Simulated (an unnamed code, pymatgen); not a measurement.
# Simulating diffraction from LaFeP

Wanted: positions, intensities and indices of the lines of LaFeP. The structure is made up (other elements in a known structure type) and was relaxed with DFT (PBEsol) in that symmetry; it need not be stable.

Library: pymatgen 2026.9.24; kinematic powder neutron diffraction, constant wavelength, bound coherent scattering lengths of natural elements, Lorentz factor 1/(sin² θ cos θ), nuclear scattering alone.

## Run 1: neutrons of λ = 2.52 Å

Contents of sample.cif:

```cif
data_sample
_cell_length_a 3.78546
_cell_length_b 3.78546
_cell_length_c 8.23613
_cell_angle_alpha 90.0000
_cell_angle_beta 90.0000
_cell_angle_gamma 90.0000
_space_group_name_H-M_alt 'P4/nmm'
_space_group_IT_number 129
loop_
_space_group_symop_operation_xyz
  'x,y,z'
  '-y+1/2,x+1/2,z'
  '-x,-y,z'
  'y+1/2,-x+1/2,z'
  'x+1/2,-y+1/2,-z'
  '-y,-x,-z'
  '-x+1/2,y+1/2,-z'
  'y,x,-z'
  '-x+1/2,-y+1/2,-z'
  'y,-x,-z'
  'x+1/2,y+1/2,-z'
  '-y,x,-z'
  '-x,y,z'
  'y+1/2,x+1/2,z'
  'x,-y,z'
  '-y+1/2,-x+1/2,z'
loop_
_atom_site_label
_atom_site_type_symbol
_atom_site_fract_x
_atom_site_fract_y
_atom_site_fract_z
_atom_site_occupancy
  La1 La 0.000000 0.500000 0.29384 1
  Fe1 Fe 0.500000 0.500000 0.000000 1
  P1 P 0.000000 0.500000 0.86227 1
```

Contents of run.py:

```python
from pymatgen.analysis.diffraction.neutron import NDCalculator
from pymatgen.io.cif import CifParser

s = CifParser("sample.cif", occupancy_tolerance=1.01).parse_structures(primitive=False)[0]
print(s.composition.formula, "|", len(s), "sites | density %.3f g/cm^3" % s.density)
calc = NDCalculator(wavelength=2.52)
pat = calc.get_pattern(s, two_theta_range=(0, 80))
from math import pi
print("  2theta        Q        d        I  hkl")
for tt, d, i, hkls in zip(pat.x, pat.d_hkls, pat.y, pat.hkls):
    if i >= 1:
        print(f"{tt:8.3f} {2 * pi / d:8.4f} {d:8.4f} {i:8.2f}  " + " ".join("(" + " ".join(map(str, h["hkl"])) + ")x%d" % h["multiplicity"] for h in hkls))
```

```console
$ python run.py
```

```text
La2 Fe2 P2 | 6 sites | density 6.352 g/cm^3
  2theta        Q        d        I  hkl
  17.600   0.7629   8.2361   100.00  (0 0 1)x2
  42.978   1.8267   3.4396    10.81  (1 0 1)x8
  53.759   2.2545   2.7869    40.21  (1 0 2)x8
  54.639   2.2886   2.7454    13.78  (0 0 3)x2
  56.163   2.3473   2.6767     3.28  (1 1 0)x4
  59.334   2.4682   2.5457    27.40  (1 1 1)x8
  68.309   2.7996   2.2443    95.52  (1 1 2)x8
  69.075   2.8272   2.2224    21.40  (1 0 3)x8
  75.460   3.0515   2.0590     4.85  (0 0 4)x2
```

It took 1.5 s on 4 threads of Arm Neoverse V1, with other jobs on the host, peak memory 0.17 GiB.

9 lines are printed; the strongest is 001 at 17.60° (d = 8.236 Å).

**Reading.** The cell of run 1 is tetragonal, P4/nmm. In the true structure no condition holds for general hkl: the lattice is primitive. Further conditions: hk0: h+k=2n (conditions on zones mark glide planes, those on rows screw axes). Absences alone leave P4/n and P4/nmm; intensities must choose among them.

[Logs are printed without paths, hosts, clocks, repeated set-up lines and the standing remarks that a program may print on its own settings, such as how far it seeks lower states.]

[A formula made up here can match a known compound.]
